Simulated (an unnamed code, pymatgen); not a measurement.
# From a powder pattern to the unit cell

A single-phase powder gives the lines below with neutrons of λ = 1.909 Å. It contains I, Cu, K and F. Its calculated density is 5.00 g/cm³.

The pattern is calculated, not measured: kinematic powder neutron diffraction, constant wavelength, bound coherent scattering lengths of natural elements, Lorentz factor 1/(sin² θ cos θ), nuclear scattering alone (pymatgen; no thermal factor). Listed are lines of intensity 0.5 or more between 5° and 85°, the first 20.

2θ in degrees (relative intensity): 19.659 (47), 27.679 (10), 27.932 (5.3), 27.950 (5.3), 34.180 (11), 39.730 (20), 39.743 (20), 39.928 (100), 44.869 (10), 44.893 (10), 49.275 (15), 53.538 (5.2), 53.559 (5.2), 57.162 (27), 57.723 (27), 57.763 (27), 61.054 (12), 61.613 (6.0), 64.801 (2.5), 64.810 (2.5)

**Task.** Index the lines, give the cell and say what the absences tell of the space group.

A cell with orthorhombic axes accounts for every line: 1/d² = h²/a² + k²/b² + l²/c². Least squares over the listed lines gives 1/a² = 0.016004, 1/b² = 0.015984 and 1/c² = 0.062802 Å⁻².

```
2θ (°)  1/d² obs  hkl  1/d² calc
19.659   0.03199  110    0.03199
27.679   0.06280  001    0.06280
27.932   0.06393  020    0.06393
27.950   0.06401  200    0.06402
34.180   0.09479  111    0.09479
39.730   0.12674  021    0.12674
39.743   0.12682  201    0.12682
39.928   0.12795  220    0.12795
44.869   0.15986  130    0.15986
44.893   0.16002  310    0.16002
49.275   0.19075  221    0.19075
53.538   0.22266  131    0.22266
53.559   0.22282  311    0.22282
57.162   0.25121  002    0.25121
57.723   0.25574  040    0.25574
57.763   0.25606  400    0.25606
61.054   0.28319  112    0.28319
61.613   0.28789  330    0.28789
64.801   0.31514  022    0.31514
64.810   0.31522  202    0.31522
```

Cell: a = 7.9048 Å, b = 7.9098 Å, c = 3.9904 Å; volume 249.5 Å³. The axes may be named in another order, which changes the symbols below.

All indices obey h+k=2n, so the lattice is C-centred (C). The space group sets no further condition on zones or rows. Absences alone leave C222, Cmm2, C2mm, Cm2m and Cmmm; intensities must choose among them.

The cell's mass is ρV/1.6605 = 751 u, which 2 × KCuI2F (375.45 u each) matches.

The structure behind the pattern is KCuI2F in Cmmm (no. 65):

| site | atom | x | y | z |
| --- | --- | --- | --- | --- |
| 4e | I | 1/4 | 1/4 | 0 |
| 2b | Cu | 1/2 | 0 | 0 |
| 2d | K | 0 | 0 | 1/2 |
| 2c | F | 1/2 | 0 | 1/2 |

A made-up structure: cell and coordinates come from a PBEsol relaxation of a made-up starting structure.

Wall times of the underlying runs (KCuI2F), all on 4 threads of Arm Neoverse V2, shared host:

| program | run | level | atoms | k-mesh | cutoff | wall time |
| --- | --- | --- | --- | --- | --- | --- |
| pymatgen | neutron powder pattern | – | – | – | – | 1.1 s |
| unnamed code | cell relaxation | PBEsol, spin-polarised | 5 | 5×5×6 | 420 eV | 56 s |

[Logs are printed without paths, hosts, clocks, repeated set-up lines and the standing remarks that a program may print on its own settings, such as how far it seeks lower states.]

[A formula made up here can match a known compound.]
